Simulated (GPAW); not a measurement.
Entries from a set of simulations; values are calculated unless marked as measured.

```cif
data_rh17co
_symmetry_space_group_name_H-M 'P 1'
_symmetry_Int_Tables_number 1
_cell_length_a 9.0000
_cell_length_b 9.0000
_cell_length_c 39.1000
_cell_angle_alpha 90.000
_cell_angle_beta 90.000
_cell_angle_gamma 90.000
_cell_volume 3167.10
loop_
_atom_site_label
_atom_site_type_symbol
_atom_site_fract_x
_atom_site_fract_y
_atom_site_fract_z
_atom_site_occupancy
Rh1 Rh 0.50000 0.50000 0.02941 1
Rh2 Rh 0.50000 0.50000 0.08824 1
Rh3 Rh 0.50000 0.50000 0.14706 1
Rh4 Rh 0.50000 0.50000 0.20588 1
Rh5 Rh 0.50000 0.50000 0.26471 1
Rh6 Rh 0.50000 0.50000 0.32353 1
Rh7 Rh 0.50000 0.50000 0.38235 1
Rh8 Rh 0.62484 0.50000 0.43538 1
Rh9 Rh 0.56651 0.50000 0.50000 1
C10 C 0.76493 0.50000 0.50000 1
O11 O 0.89660 0.50000 0.50000 1
Rh12 Rh 0.62484 0.50000 0.56462 1
Rh13 Rh 0.50000 0.50000 0.61765 1
Rh14 Rh 0.50000 0.50000 0.67647 1
Rh15 Rh 0.50000 0.50000 0.73529 1
Rh16 Rh 0.50000 0.50000 0.79412 1
Rh17 Rh 0.50000 0.50000 0.85294 1
Rh18 Rh 0.50000 0.50000 0.91176 1
Rh19 Rh 0.50000 0.50000 0.97059 1
_calc_subject 'Ballistic transport through a Rh chain with CO on top of one atom, from relaxation to T(E)'
_calc_method 'GPAW LCAO, PAW setups; Landauer transmission from Green's functions with principal layers (ASE), zero bias (and 2 further levels or steps)'
_calc_program 'GPAW 26.7.0'
_calc_settings_of_one_run 'DZP basis, PBE, grid spacing 0.18 Å, smearing width 0.1 eV, energies (-2, 2, 0.025) eV, broadening 0.0001 eV, 1×1×2 SCF mesh, 10 k-points along the leads, period 11.5 Å, temperature 300 K, bias (0.1, 0.2, 0.5, 1, 1.5, 2) V'
_calc_cost '7 runs, 1.6 h in all on 1 thread of Arm Neoverse V2, shared host (the runs of this entry)'
_calc_notes 'This run has no spin polarisation, although Rh can carry a moment. The leads kept an estimated spacing and the cell its length, so the junction may be under some tension or compression. The geometry comes from the orbital basis, which tends to overbind, and kept the symmetry of the start, so a structure of lower symmetry may lie lower. The run had no spin polarisation, so a magnetic state, which chains and small molecules with open shells often have, wasn’t tested. The currents use the zero-bias T(E) throughout, which holds only while the bias is small against the distance to the nearest feature. Within about eight thermal energies of the Fermi level ln T(E) bends sharply from one computed energy to the next, or the lead’s channel count changes, so the thermal averages, above all the thermopower, rest on an interpolation that may be rough.'
_calc_conductance '1.96 G₀'
_calc_transmission_at_the_fermi_level_mean_of_the_spins '1.89'
```

[Logs are printed without paths, hosts, clocks, repeated set-up lines and the standing remarks that a program may print on its own settings, such as how far it seeks lower states.]

[Hosts, paths, dates, database ids (printed as entryN), source tags and the programs' standing remarks are cut or masked in the printed files.]
